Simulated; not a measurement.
# KLiMg2P2: complex band structure

Aim: relax a made-up compound, KLiMg2P2, and see how good a tunnel barrier it would be. It is built by putting Li for part of the K in the KMgP structure of space group P4/nmm, with the volume rescaled by atomic radii. The parent structure comes from the Materials Project.

Method: PBEsol DFT, plane waves, PAW files, in the first sound run; inputs show where later runs differ.

The structure was built from a prototype and need not be the compound's stable phase.

## Step 1: The starting structure

It takes space group P4mm (No. 99, tetragonal). The conventional cell has a = 4.213 Å, b = 4.213 Å, c = 7.142 Å, α = 90.00°, β = 90.00°, γ = 90.00°. K has 6 P at 3.23 to 3.89 Å and 4 Mg at 3.32 Å and 4 Li at 3.59 Å nearest. Nearest to Li lie 5 P at 3.23 to 3.25 Å and 4 Mg at 3.32 Å and 4 K at 3.59 Å. Nearest to Mg lie 4 P at 2.49 Å and 4 Mg at 2.98 Å and 2 Li at 3.32 Å and 2 K at 3.32 Å. Nearest to P lie 4 Mg at 2.49 Å and 4 Li at 3.23 Å and 2 K at 3.25 to 3.89 Å. P has 4 Mg at 2.49 Å and 4 K at 3.23 Å and 1 Li at 3.25 Å nearest. It derives from KMgP. Li for part of the K in the KMgP structure of space group P4/nmm. Farther neighbours are not listed.

## Step 2: Cell and atoms at rest

The substituted atoms don't fit the parent's cell, so cell and atoms relax together. A small smearing keeps the run stable in case the gap closes on the way.

File input.yaml:

```yaml
crystal:
  lattice:
    - [4.2128410243, 0.0, 0.0]
    - [0.0, 4.2128410243, 0.0]
    - [0.0, 0.0, 7.1422227953]
  atoms:
    - { symbol: K, position: [0.0, 0.5, 0.35970633] }
    - { symbol: Li, position: [0.5, 0.0, 0.64029367] }
    - { symbol: Mg, position: [0.0, 0.0, 0.0] }
    - { symbol: Mg, position: [0.5, 0.5, 0.0] }
    - { symbol: P, position: [0.0, 0.5, 0.81486241] }
    - { symbol: P, position: [0.5, 0.0, 0.18513759] }
kpoints:
  mp_grid: { grid: [6, 6, 4] }
scf:
  occupations: { method: gaussian, width: 0.03 }
hamiltonian:
  xc: pbesol
output:
  forces: true
  stress: true
relax:
  f_tol: 0.02
  max_steps: 60
  cell: {}
```

Launch:

```bash
dft run input.yaml --threads 2 --pin off --max-ram 4096MiB --backend cpu --events-out ev --progress --plain --runs-dir out
```

Numbers of over 12 decimals in the logs are rounded to 6 here.

The log of the run:

```text
Engine: dft, aarch64-unknown-linux-gnu
Pseudopotentials: kind: paw
Pseudopotential: K, paw, valence charge 9, recommended cutoff 420 eV (normal), K.paw
Pseudopotential: Li, paw, valence charge 3, recommended cutoff 420 eV (normal), Li.paw
Pseudopotential: Mg, paw, valence charge 10, recommended cutoff 420 eV (normal), Mg.paw
Pseudopotential: P, paw, valence charge 5, recommended cutoff 420 eV (normal), P.paw
Functional definition: PBEsol
  exchange = pbesol_x
  correlation = pbesol_c
Crystal: 6 atoms, lattice volume = 126.760 Å³
Basis set: ecut = 420 eV, 2451 PW (Γ), exchange–correlation on 60×60×96 points (8 copies of the dense FFT grid, shifted against one another)
Bands: 27, of which v1, the nominal top of the filled ones, is band 21 counted from 1 (20 counted from 0)
Symmetry: 8 space group operations
Space group: P4mm (ITA 99), of the structure as read, at distance tolerance 5.0e-5 Å
k-points: 30 of 144 (time reversal used)
Non-local potential: K, projectors of the file, l = 0: 3, l = 1: 2, l = 2: 2
Non-local potential: Li, projectors of the file, l = 0: 3, l = 1: 2, l = 2: 1
Non-local potential: Mg, projectors of the file, l = 0: 3, l = 1: 2, l = 2: 1
Non-local potential: P, projectors of the file, l = 0: 2, l = 1: 2, l = 2: 2
PAW form: soft (Blöchl's): semilocal exchange-correlation on the pseudo side does not see the compensation charge
PAW frozen core: K, regenerated for the run's functional, and the local potential with it (the file was generated under x = pbe(κ = 0.804, μ = 0.219515), c = pbe(β = 0.066725))
PAW frozen core: Mg, regenerated for the run's functional, and the local potential with it (the file was generated under x = pbe(κ = 0.804, μ = 0.219515), c = pbe(β = 0.066725))
PAW frozen core: P, regenerated for the run's functional, and the local potential with it (the file was generated under x = pbe(κ = 0.804, μ = 0.219515), c = pbe(β = 0.066725))
PAW one-centre angular grid: K, 110 points (default); XC on 64 Gauss nodes
PAW one-centre angular grid: Li, 110 points (default); XC on 64 Gauss nodes
PAW one-centre angular grid: Mg, 110 points (default); XC on 64 Gauss nodes
PAW one-centre angular grid: P, 110 points (default); XC on 64 Gauss nodes
Initial density: superposition of atomic densities (neutral atoms: chi_scale 0, normalization atom), corrected by the library's trained network
Initial wavefunctions: pseudopotential atomic-orbital guess
Functional: x = pbesol(κ = 0.804, μ = 0.123457), c = pbesol(β = 0.046)
SCF iter   1: F=—  HF=-7026.457961 eV  |F-HF|=—  |Δ(HF+E_count)|=         —  Δρ=3.23e-3  dr2=2.36e-2  ethr=1.77e-3  ⟨swp⟩=8.4  Hψ=4371  notcnv=0
preconditioner: auto → Resta (q_TF=auto, 2.270 Å⁻¹)  ε∞=3.3  [insulator: Δε(μ)=1.768 eV  Ē_g=10.124 eV  σ=0.030 eV  W_gap=1.00  n_scr=20 (ndim 8)  ℏωp=15.5 eV  f_vac=0.020  D(μ)=0.00/eV (n_scr^D=0)  ε∞_Penn≈3.3]
SCF iter   2: F=—  HF=-7026.449518 eV  |F-HF|=—  |Δ(HF+E_count)|=   8.44e-3  Δρ=1.36e-3  dr2=3.16e-3  ethr=5.62e-5  ⟨swp⟩=2.2  Hψ=1489  notcnv=0  defer=45
SCF iter   3: F=—  HF=-7026.448868 eV  |F-HF|=—  |Δ(HF+E_count)|=   6.50e-4  Δρ=3.87e-4  dr2=2.13e-4  ethr=7.53e-6  ⟨swp⟩=2.9  Hψ=1361  notcnv=0  defer=45
SCF iter   4: F=—  HF=-7026.448891 eV  |F-HF|=—  |Δ(HF+E_count)|=   2.25e-5  Δρ=1.16e-4  dr2=2.16e-5  ethr=5.07e-7  ⟨swp⟩=2.0  Hψ=926  notcnv=0  defer=45
SCF iter   5: F=—  HF=-7026.448920 eV  |F-HF|=—  |Δ(HF+E_count)|=   2.92e-5  Δρ=2.04e-5  dr2=6.57e-7  ethr=5.13e-8  ⟨swp⟩=2.0  Hψ=1004  notcnv=0  defer=45
SCF iter   6: F=-7026.448920 eV  HF=-7026.448920 eV  |F-HF|=3.14e-9  |Δ(HF+E_count)|=   3.87e-7  Δρ=4.50e-6  dr2=4.16e-8  ethr=2.38e-10  ⟨swp⟩=5.0  Hψ=2862  notcnv=0
SCF 1 converged in 6 iterations: F = -7026.448920 eV  dr2 = 4.16e-8
  greatest PAW one-centre occupation: 1.000 electrons in one spin orbital (limit 2), on the Mg atom at site 3 (counted from 0), in its partial waves of l = 0
relax step   1: F+E_penalty+E_count = -7026.44892022 eV  Δ(F+E_penalty+E_count) = +0.000e0 eV  max|allowed force component| = 1.461e0 eV/Å  Δτ_max = 0.0000 Å  P = +4.409 GPa  Ω = 126.760 Å³  (6 SCF iters, dr2 threshold 1.00e-7 eV, accepted)
Crystal: 6 atoms, lattice volume = 127.963 Å³
Basis set: ecut = 420 eV, 2527 PW (Γ), exchange–correlation on 60×60×96 points (8 copies of the dense FFT grid, shifted against one another)
Initial density: handed on by an earlier stage of this run
Initial wavefunctions: those handed on with the density
iter 1 solved again at ethr=2.24e-4 eV; its pass at ethr=3.10e-3 eV (dr2=9.42e-2 eV) is discarded
SCF iter   1: F=—  HF=-7026.728961 eV  |F-HF|=—  |Δ(HF+E_count)|=         —  Δρ=5.04e-3  dr2=9.44e-2  ethr=2.24e-4  ⟨swp⟩=1.8  Hψ=4982  notcnv=0
preconditioner: auto → Resta (q_TF=auto, 2.266 Å⁻¹)  ε∞=3.4  [insulator: Δε(μ)=1.451 eV  Ē_g=10.017 eV  σ=0.030 eV  W_gap=1.00  n_scr=28 (ndim 8)  ℏωp=15.4 eV  f_vac=0.015  D(μ)=0.00/eV (n_scr^D=0)  ε∞_Penn≈3.4]
SCF iter   2: F=—  HF=-7026.709259 eV  |F-HF|=—  |Δ(HF+E_count)|=   1.97e-2  Δρ=2.23e-3  dr2=1.05e-2  ethr=2.24e-4  ⟨swp⟩=2.8  Hψ=1172  notcnv=0
SCF iter   3: F=—  HF=-7026.707518 eV  |F-HF|=—  |Δ(HF+E_count)|=   1.74e-3  Δρ=7.44e-4  dr2=7.62e-4  ethr=2.50e-5  ⟨swp⟩=2.3  Hψ=1300  notcnv=0
SCF iter   4: F=—  HF=-7026.707480 eV  |F-HF|=—  |Δ(HF+E_count)|=   3.75e-5  Δρ=1.13e-4  dr2=3.41e-5  ethr=1.81e-6  ⟨swp⟩=2.1  Hψ=1012  notcnv=0
SCF iter   5: F=—  HF=-7026.707499 eV  |F-HF|=—  |Δ(HF+E_count)|=   1.89e-5  Δρ=3.93e-5  dr2=3.33e-6  ethr=8.12e-8  ⟨swp⟩=2.1  Hψ=1027  notcnv=0
SCF iter   6: F=-7026.707499 eV  HF=-7026.707499 eV  |F-HF|=1.30e-8  |Δ(HF+E_count)|=   2.60e-7  Δρ=9.68e-6  dr2=1.71e-7  ethr=1.43e-9  ⟨swp⟩=5.0  Hψ=2944  notcnv=0
SCF 2 converged in 6 iterations: F = -7026.707499 eV  dr2 = 1.71e-7
relax step   2: F+E_penalty+E_count = -7026.70749944 eV  Δ(F+E_penalty+E_count) = -2.586e-1 eV  max|allowed force component| = 2.384e-1 eV/Å  Δτ_max = 0.1839 Å  P = +1.658 GPa  Ω = 127.963 Å³  energy of the carried Pulay correction = -8.507e-5 eV  (6 SCF iters, dr2 threshold 6.00e-7 eV, accepted)
Crystal: 6 atoms, lattice volume = 131.556 Å³
Basis set: ecut = 420 eV, 2551 PW (Γ), exchange–correlation on 60×60×96 points (8 copies of the dense FFT grid, shifted against one another)
iter 1 solved again at ethr=1.16e-5 eV; its pass at ethr=3.10e-3 eV (dr2=4.86e-3 eV) is discarded
SCF iter   1: F=—  HF=-7026.746408 eV  |F-HF|=—  |Δ(HF+E_count)|=         —  Δρ=1.41e-3  dr2=4.91e-3  ethr=1.16e-5  ⟨swp⟩=2.0  Hψ=5130  notcnv=0
preconditioner: auto → Resta (q_TF=auto, 2.256 Å⁻¹)  ε∞=3.3  [insulator: Δε(μ)=1.590 eV  Ē_g=9.972 eV  σ=0.030 eV  W_gap=1.00  n_scr=28 (ndim 8)  ℏωp=15.2 eV  f_vac=0.016  D(μ)=0.00/eV (n_scr^D=0)  ε∞_Penn≈3.3]
SCF iter   2: F=—  HF=-7026.745383 eV  |F-HF|=—  |Δ(HF+E_count)|=   1.03e-3  Δρ=6.18e-4  dr2=6.56e-4  ethr=1.16e-5  ⟨swp⟩=2.0  Hψ=1000  notcnv=0
SCF iter   3: F=—  HF=-7026.745337 eV  |F-HF|=—  |Δ(HF+E_count)|=   4.60e-5  Δρ=2.03e-4  dr2=4.88e-5  ethr=1.56e-6  ⟨swp⟩=2.0  Hψ=1142  notcnv=0
SCF iter   4: F=—  HF=-7026.745372 eV  |F-HF|=—  |Δ(HF+E_count)|=   3.48e-5  Δρ=4.86e-5  dr2=4.46e-6  ethr=1.16e-7  ⟨swp⟩=2.0  Hψ=1109  notcnv=0
SCF iter   5: F=-7026.745372 eV  HF=-7026.745372 eV  |F-HF|=5.96e-8  |Δ(HF+E_count)|=   4.07e-8  Δρ=1.19e-5  dr2=2.43e-7  ethr=1.43e-9  ⟨swp⟩=5.0  Hψ=2764  notcnv=0
SCF 3 converged in 5 iterations: F = -7026.745372 eV  dr2 = 2.43e-7
relax step   3: F+E_penalty+E_count = -7026.74537174 eV  Δ(F+E_penalty+E_count) = -3.787e-2 eV  max|allowed force component| = 1.302e-1 eV/Å  Δτ_max = 0.0379 Å  P = +0.495 GPa  Ω = 131.556 Å³  energy of the carried Pulay correction = -3.345e-4 eV  (5 SCF iters, dr2 threshold 6.00e-7 eV, accepted)
[... from here on, the SCF cycles and remarks between the steps are left out ...]
relax step   4: F+E_penalty+E_count = -7026.75089702 eV  Δ(F+E_penalty+E_count) = -5.525e-3 eV  max|allowed force component| = 2.239e-2 eV/Å  Δτ_max = 0.0174 Å  P = +0.016 GPa  Ω = 132.913 Å³  energy of the carried Pulay correction = -4.270e-4 eV  (5 SCF iters, dr2 threshold 6.00e-7 eV, accepted)
relax step   5: F+E_penalty+E_count = -7026.75196957 eV  Δ(F+E_penalty+E_count) = -1.073e-3 eV  max|allowed force component| = 3.102e-2 eV/Å  Δτ_max = 0.0176 Å  P = +0.032 GPa  Ω = 133.035 Å³  energy of the carried Pulay correction = -4.352e-4 eV  (5 SCF iters, dr2 threshold 5.44e-8 eV, accepted)
relax step   6: F+E_penalty+E_count = -7026.76121534 eV  Δ(F+E_penalty+E_count) = -9.246e-3 eV  max|allowed force component| = 1.461e-1 eV/Å  Δτ_max = 0.1949 Å  P = +0.245 GPa  Ω = 134.548 Å³  energy of the carried Pulay correction = -5.371e-4 eV  (7 SCF iters, dr2 threshold 6.01e-8 eV, accepted)
relax step   7: F+E_penalty+E_count = -7026.75555376 eV  Δ(F+E_penalty+E_count) = +5.662e-3 eV  max|allowed force component| = 2.105e-1 eV/Å  Δτ_max = 0.1701 Å  P = +0.335 GPa  Ω = 136.755 Å³  energy of the carried Pulay correction = -6.835e-4 eV  (6 SCF iters, dr2 threshold 6.00e-7 eV, rejected (line search))
relax step   8: F+E_penalty+E_count = -7026.75800177 eV  Δ(F+E_penalty+E_count) = +3.214e-3 eV  max|allowed force component| = 2.459e-1 eV/Å  Δτ_max = 0.0641 Å  P = -0.258 GPa  Ω = 138.368 Å³  energy of the carried Pulay correction = -7.890e-4 eV  (9 SCF iters, rejected (line search))
relax step   9: F+E_penalty+E_count = -7026.76606105 eV  Δ(F+E_penalty+E_count) = -4.846e-3 eV  max|allowed force component| = 2.518e-2 eV/Å  Δτ_max = 0.0368 Å  P = +0.016 GPa  Ω = 136.179 Å³  energy of the carried Pulay correction = -6.455e-4 eV  (8 SCF iters, accepted)
relax step  10: F+E_penalty+E_count = -7026.76669964 eV  Δ(F+E_penalty+E_count) = -6.386e-4 eV  max|allowed force component| = 1.255e-2 eV/Å  Δτ_max = 0.0314 Å  P = -0.010 GPa  Ω = 136.911 Å³  energy of the carried Pulay correction = -6.937e-4 eV  (6 SCF iters, dr2 threshold 3.96e-8 eV, accepted)
Basis set: ecut = 420 eV, 2649 PW (Γ), exchange–correlation on 60×60×108 points (8 copies of the dense FFT grid, shifted against one another)
Initial wavefunctions: pseudopotential atomic-orbital guess (no wavefunctions were taken with the density)
iter 1 solved again at ethr=1.16e-7 eV; its pass at ethr=3.10e-3 eV (dr2=4.88e-5 eV) is discarded
SCF iter   1: F=—  HF=-7026.767939 eV  |F-HF|=—  |Δ(HF+E_count)|=         —  Δρ=1.12e-4  dr2=7.94e-7  ethr=1.16e-7  ⟨swp⟩=3.9  Hψ=6648  notcnv=0
preconditioner: auto → Resta (q_TF=auto, 2.241 Å⁻¹)  ε∞=3.2  [insulator: Δε(μ)=1.557 eV  Ē_g=9.963 eV  σ=0.030 eV  W_gap=1.00  n_scr=28 (ndim 8)  ℏωp=14.9 eV  f_vac=0.056  D(μ)=0.00/eV (n_scr^D=0)  ε∞_Penn≈3.2]
SCF iter   2: F=—  HF=-7026.768007 eV  |F-HF|=—  |Δ(HF+E_count)|=   6.77e-5  Δρ=5.71e-5  dr2=2.01e-7  ethr=1.89e-9  ⟨swp⟩=2.2  Hψ=1385  notcnv=0
SCF iter   3: F=—  HF=-7026.768028 eV  |F-HF|=—  |Δ(HF+E_count)|=   2.08e-5  Δρ=2.95e-6  dr2=1.32e-8  ethr=4.78e-10  ⟨swp⟩=2.0  Hψ=1387  notcnv=0
SCF iter   4: F=—  HF=-7026.768028 eV  |F-HF|=—  |Δ(HF+E_count)|=   2.74e-8  Δρ=8.56e-7  dr2=1.52e-9  ethr=3.15e-11  ⟨swp⟩=2.0  Hψ=1384  notcnv=0
SCF iter   5: F=—  HF=-7026.768028 eV  |F-HF|=—  |Δ(HF+E_count)|=   1.35e-9  Δρ=2.29e-7  dr2=1.58e-10  ethr=3.63e-12  ⟨swp⟩=2.0  Hψ=1004  notcnv=0
SCF iter   6: F=-7026.768028 eV  HF=-7026.768028 eV  |F-HF|=1.64e-11  |Δ(HF+E_count)|=  1.19e-10  Δρ=8.65e-8  dr2=2.85e-11  ethr=1.00e-12  ⟨swp⟩=5.0  Hψ=2717  notcnv=0
SCF 11 converged in 6 iterations: F = -7026.768028 eV  dr2 = 2.85e-11
relax step  11: F+E_penalty+E_count = -7026.76802766 eV  Δ(F+E_penalty+E_count) = -1.328e-3 eV  max|allowed force component| = 1.249e-2 eV/Å  Δτ_max = 0.0000 Å  P = +0.007 GPa  Ω = 136.911 Å³  stress off target by 1.16e-2 GPa  SCF on the basis re-selected at this cell (its energy is not comparable with the rows above)  (6 SCF iters)
basis re-selected at this cell: Δ(F+E_penalty+E_count) = -1.328e-3 eV, ΔP = +0.018 GPa vs the last step (what re-selecting the basis moved, of the pressure what is left beyond the Pulay correction that the steps carried, after the strain that the cell walked since its last selection, with what the two solves' SCF thresholds leave and, on support functions, any second-order correction that the steps lacked; it is no measure of the basis error at this ecutwfc). The dense FFT grid was sized anew with the basis: this SCF ran on 30×30×54 points, the steps before it on 30×30×48, so part of this shift can come from that change (see relax.cell in the input reference). [rest of the remark cut]
SCF converged after 6 iterations
Free energy (F): -7026.768028 eV
Harris-Foulkes:  -7026.768028 eV  (|F-HF|=1.64e-11)
Internal energy: -7026.768028 eV  (E = F + TS)
E sigma→0 (E₀):  -7026.768028 eV
Fermi energy:    5.001174 eV
--- Per-component energies (eV) ---
  E_band       = -898.607570
  E_kinetic    = 567.294198
  E_local      = -4932.561204  (includes V_loc(G=0)·N_el)
  E_nonlocal   = 240.723316
  E_hartree    = 1854.235350
  E_xc         = -324.342307
  E_vxc        = -374.411204  (∫ρ·V_xc dr)
  E_paw        = -2451.236288  (= ΣΔE_a)
  E_vpaw       = -108.123419  (= ΣTr[D̂ρ^β])
  E_aug_tail   = 0.000013  (compensation charges beyond the density's cutoff)
  E_ewald      = -1981.198908
  E_core_change = 0.317802  (= ΣΔE_core)
  E_smearing   = -0.000000  (= −TS)
  E_closure    = -0.000000  (closes the sum)
  Σ components = -7026.768028   (vs F -7026.768028, Δ=0.00e0)
--- Forces (eV/Å), atoms counted from 1 ---
  atom   1  K      0.00000000     0.00000000    -0.00742230
  atom   2  Li     0.00000000    -0.00000000     0.00865774
  atom   3  Mg    -0.00000000    -0.00000000     0.00933011
  atom   4  Mg     0.00000000     0.00000000     0.00933011
  atom   5  P     -0.00000000    -0.00000000    -0.01249447
  atom   6  P      0.00000000     0.00000000    -0.00740009
  max |Σ_I F_I| component: 1.09e-6 eV/Å
--- Stress (GPa, compression-positive) ---
        0.011639      -0.000000      -0.000000
       -0.000000       0.011639      -0.000000
       -0.000000      -0.000000      -0.001626
  P = ⅓ Tr σ = 0.0072 GPa (0.072 kbar)
--- Relaxed structure (10 steps of the walk, 8 accepted, 1 SCFs on fresh bases) ---
  F+E_penalty+E_count = -7026.76802766 eV   max|allowed force component| = 1.249e-2 eV/Å   (the final SCF, on the basis selected at the relaxed cell)
  cell:  # Å, volume = 136.9107 Å³
    - [4.254692, 0.0, 0]
    - [0, 4.254692, 0.0]
    - [0, 0.0, 7.563121]
  atoms:
    - { symbol: K, position: [0, 0.500000, 0.366391] }
    - { symbol: Li, position: [0.500000, 0.0, 0.698329] }
    - { symbol: Mg, position: [0, 0.0, -0.012485] }
    - { symbol: Mg, position: [0.500000, 0.500000, -0.012485] }
    - { symbol: P, position: [0, 0.500000, 0.784385] }
    - { symbol: P, position: [0.500000, 0.0, 0.175865] }
```

The job ended after 43 s (2 threads of Arm Neoverse V2, shared host; peak memory 0.4 GiB; 84 s of CPU time).

The steps of the relaxation:

| step | energy less that of the first step (eV) | largest force component (eV/Å) | pressure (GPa) | volume (Å³) |
| --- | --- | --- | --- | --- |
| 1 | 0.0000 | 1.4608 | 4.41 | 126.76 |
| 2 | -0.2586 | 0.2384 | 1.66 | 127.96 |
| 3 | -0.2965 | 0.1302 | 0.49 | 131.56 |
| 4 | -0.3020 | 0.0224 | 0.02 | 132.91 |
| 5 | -0.3031 | 0.0310 | 0.03 | 133.04 |
| 6 | -0.3123 | 0.1461 | 0.25 | 134.55 |
| 7 | -0.3066 | 0.2105 | 0.33 | 136.76 |
| 8 | -0.3091 | 0.2459 | -0.26 | 138.37 |
| 9 | -0.3171 | 0.0252 | 0.02 | 136.18 |
| 10 | -0.3178 | 0.0125 | -0.01 | 136.91 |
| 11* | -0.3191 | 0.0125 | 0.01 | 136.91 |

Relaxation steps marked * repeat the geometry before them on a plane-wave basis chosen anew for their cell, so energy and pressure can jump there. Relaxation steps 7, 8 were tried and not accepted.

Forces are held to the 8 operations that the run works with; a distortion that breaks them can't arise in this run.

| conventional cell, symmetrised | before | after | change |
| --- | --- | --- | --- |
| a (Å) | 4.213 | 4.255 | +1.0 % |
| b (Å) | 4.213 | 4.255 | +1.0 % |
| c (Å) | 7.142 | 7.563 | +5.9 % |
| volume (Å³/atom) | 21.13 | 22.82 | +8.0 % |

The atoms that moved most (Å, as changes of fractional coordinates times the final cell):

| atom | dx | dy | dz | length |
| --- | --- | --- | --- | --- |
| Li2 | 0.000 | 0.000 | 0.439 | 0.439 |
| P5 | 0.000 | 0.000 | -0.231 | 0.231 |
| Mg3 | 0.000 | 0.000 | -0.094 | 0.094 |
| Mg4 | 0.000 | 0.000 | -0.094 | 0.094 |
| P6 | 0.000 | 0.000 | -0.070 | 0.070 |
| K1 | 0.000 | 0.000 | 0.051 | 0.051 |

This step gave:

```
free energy  : -7026.7680 eV
Fermi energy : 5.001 eV
pressure     : 0.007217 GPa
```

The largest force component on a free atom ends at 0.012 eV/Å.

(Part 1 of 3 ends here.)

[Logs are printed without paths, hosts, clocks, repeated set-up lines and the standing remarks that a program may print on its own settings, such as how far it seeks lower states.]

[Hosts, paths, dates, database ids (printed as entryN), source tags and the programs' standing remarks are cut or masked in the printed files.]
